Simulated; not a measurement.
Simulated STM of W(110)-(rectangular two-atom cell)-I, hollow site. The cell holds 9 atoms: 8 W and 1 I. Its edges and angles: a = 4.469 Å, b = 3.160 Å, c = 26.371 Å, α = 90.0°, β = 90.0°, γ = 90.0°. Vacuum lies along c. The calculation used plane-wave DFT, PBE, built-in PAW; Tersoff-Hamann images (and 1 further level or step), with cutoff 420 eV, 14×20×1 k-mesh, Fermi-Dirac occupations, smearing width 0.05 eV, surface W(110)-(rectangular two-atom cell)-I, hollow site, biases (-0.05, -0.4, -1.2, 0.05, 0.4, 1.2) V, heights (3, 4.5) Å in one of its runs. The work function is 3.63 eV, the filled states, sample bias -0.05 V, setpoint the mean density at 3 Å are corrugation 0.54 Å, highest over I and the filled states, sample bias -0.05 V, setpoint the mean density at 4.5 Å are corrugation 0.19 Å, highest over I. The filled states, sample bias -0.4 V, setpoint the mean density at 3 Å are corrugation 0.74 Å, highest over I, the filled states, sample bias -0.4 V, setpoint the mean density at 4.5 Å are corrugation 0.30 Å, highest over I and the filled states, sample bias -1.2 V, setpoint the mean density at 3 Å are corrugation 0.72 Å, highest over I. The filled states, sample bias -1.2 V, setpoint the mean density at 4.5 Å are corrugation 0.32 Å, highest over I. The empty states, sample bias +0.05 V, setpoint the mean density at 3 Å are corrugation 0.51 Å, highest over I and the empty states, sample bias +0.05 V, setpoint the mean density at 4.5 Å are corrugation 0.22 Å, highest over I. The empty states, sample bias +0.4 V, setpoint the mean density at 3 Å are corrugation 0.58 Å, highest over I, the empty states, sample bias +0.4 V, setpoint the mean density at 4.5 Å are corrugation 0.22 Å, highest over I and the empty states, sample bias +1.2 V, setpoint the mean density at 3 Å are corrugation 0.55 Å, highest over I. The empty states, sample bias +1.2 V, setpoint the mean density at 4.5 Å are corrugation 0.18 Å, highest over I. It took 4 runs, 10 min in all on 4 threads of Intel Xeon Platinum 8175M at 2.50GHz (Skylake/Cascade Lake), shared host (the runs of this entry). The bright spots lie over I in the filled states and over I in the empty states, with corrugations from 0.18 to 0.74 Å. Between 3 and 5 Å the density falls as exp(−2κz) with κ from 1.01 to 1.16 Å⁻¹, so the current drops by a factor of 7.5 to 10 per ångström. The program's warnings: xc potential rough in thin density. Windows of 0.1 eV or less hold few states of the mesh, so their images are sensitive to sampling. The in-plane cell was held at the value typed in, not relaxed. Spin-orbit coupling is left out, which matters for the bands of elements this heavy.

```xyz
9
Lattice="4.4689 0.0000 0.0000 0.0000 3.1600 0.0000 0.0000 0.0000 26.3705" Properties=species:S:1:pos:R:3
W     0.0000    0.0000    8.5000
W     2.2345    1.5800    8.5000
W     0.0000    1.5800   10.7345
W     2.2345    0.0000   10.7345
W     0.0137    0.0000   12.9951
W     2.2364    1.5800   13.0081
W     0.0464    1.5800   15.2405
W     2.2172    0.0000   15.1929
I     3.6614    0.0000   17.5665
```

[Logs are printed without paths, hosts, clocks, repeated set-up lines and the standing remarks that a program may print on its own settings, such as how far it seeks lower states.]

[Hosts, paths, dates, database ids (printed as entryN), source tags and the programs' standing remarks are cut or masked in the printed files.]
